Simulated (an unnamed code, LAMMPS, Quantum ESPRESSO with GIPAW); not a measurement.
# Reading the 27Al spectrum of a model aluminate glass

The model is an aluminate glass of 28 atoms, Al8Ba4O16, relaxed by DFT. Its 27Al parameters were calculated by GIPAW (PBE, shifts against aqueous Al3+), field gradients by PAW.

Simulated spectrum: 27Al fast MAS, 18.8 T (208.7 MHz), central transition to second order, lines broadened by 2 ppm; rigid lattice, with dipolar and J couplings and satellite transitions left out.

(δ (ppm), intensity): (93.2, 0.00), (90.7, 0.00), (88.2, 0.00), (85.7, 0.01), (83.1, 0.08), (80.6, 0.16), (78.1, 0.22), (75.6, 0.50), (73.0, 0.82), (71.8, 1.00), (70.5, 0.80), (68.0, 0.52), (65.5, 0.40), (62.9, 0.52), (62.7, 0.52), (60.4, 0.38), (57.9, 0.20), (55.4, 0.15), (52.8, 0.09), (50.3, 0.03), (47.8, 0.01), (45.3, 0.02), (42.7, 0.22), (40.2, 0.42), (39.6, 0.45), (37.7, 0.29), (35.1, 0.19), (32.6, 0.13), (30.1, 0.14), (27.6, 0.08), (25.0, 0.05), (22.5, 0.04), (20.0, 0.03), (17.5, 0.01), (14.9, 0.00), (12.4, 0.00), (9.9, 0.00), (7.4, 0.00), (5.1, 0.00)

Well-separated maxima, weaker and overlapping ones left out (ppm: height): 71.8: 1.00, 62.7: 0.52, 39.6: 0.45.

```csv
line,δ_iso (ppm),span on the shift scale (ppm),|C_Q| (MHz),η_Q
1,86.8,57.3,9.52,0.02
2,79.8,45.8,9.26,0.62
3,78.1,32.9,5.29,0.31
4,74.0,20.2,3.70,0.96
5,72.6,55.9,7.37,0.96
6,72.0,53.2,7.67,0.65
7,44.6,61.6,8.85,0.65
8,43.7,81.0,4.99,0.75
```

Which structural unit stands behind each line?

In the model: Al[4]: lines 1, 2, 3, 4, 5, 6; Al[5]: lines 7, 8. The classes stand apart in shift or in quadrupolar coupling.

```
atom  surroundings                                             further  mean bond (Å)  bridge angle (°)  δ_iso (ppm)
 Al2         Al[4]  next 5 Al (an anion bridges three) (a shared edge)          1.761               136         86.8
 Al7         Al[4]  next 5 Al (an anion bridges three) (a shared edge)          1.768               111         79.8
 Al5         Al[4]                  next 4 Al (an anion bridges three)          1.790               150         78.1
 Al3         Al[4]                  next 5 Al (an anion bridges three)          1.793               141         74.0
 Al8         Al[4]                  next 5 Al (an anion bridges three)          1.789               140         72.6
 Al4         Al[4]                  next 6 Al (an anion bridges three)          1.829                 -         72.0
 Al6         Al[5]  next 4 Al (an anion bridges three) (a shared edge)          1.910                92         44.6
 Al1         Al[5]  next 6 Al (an anion bridges three) (a shared edge)          1.887               113         43.7
```

Higher coordination shields Al: the mean shift drops by 33 ppm for each further neighbour. Over the 6 sites of class Al[4], δ_iso falls with the mean bond length, by 1.9 ppm for each 0.01 Å (correlation -0.82; few points, so a rough guide). The shares of structural units belong to this one small cell, cooled at 20 K/ps, and are not those of a real glass; strain and the lack of motion tend to raise C_Q of tetrahedral and modifier sites. Non-bridging oxygen on aluminium is rare in real glasses unless modifiers are in large excess, and a fast quench makes more of it. In tests on four oxide crystals this set-up gave field gradients 4 to 9 % above those of a second PAW code at oxygen, and 6 % below at Al in corundum. Spin-orbit coupling is missing, which matters for the heavy atoms and their light neighbours. The k mesh (2×2×2, shifted) is coarse and was not converged for this cell. The reference line of 27Al has a scatter of 4.0 ppm.

Wall times in the study that this comes from, which may hold more runs than are used here (PBE, BaAl2O4, 28 atoms, k-mesh 2×2×2), on shared hosts:

| program | run | cutoff | hardware | wall time |
| --- | --- | --- | --- | --- |
| unnamed code | SCF and fields at the nuclei | 420 eV | 8 threads of Arm Neoverse V1 | 6.2 s |

Each time is that of one step. Some steps read the files of earlier runs, which need not all be listed here.

[Logs are printed without paths, hosts, clocks, repeated set-up lines and the standing remarks that a program may print on its own settings, such as how far it seeks lower states.]

[Hosts, paths, dates, database ids (printed as entryN), source tags and the programs' standing remarks are cut or masked in the printed files.]

[Where a shifted k mesh is named, it is that of the shielding runs; field gradients and relaxations by the unnamed code can have run on the unshifted mesh.]

[This study's Quantum ESPRESSO runs used a patched development version (8.0dev).]
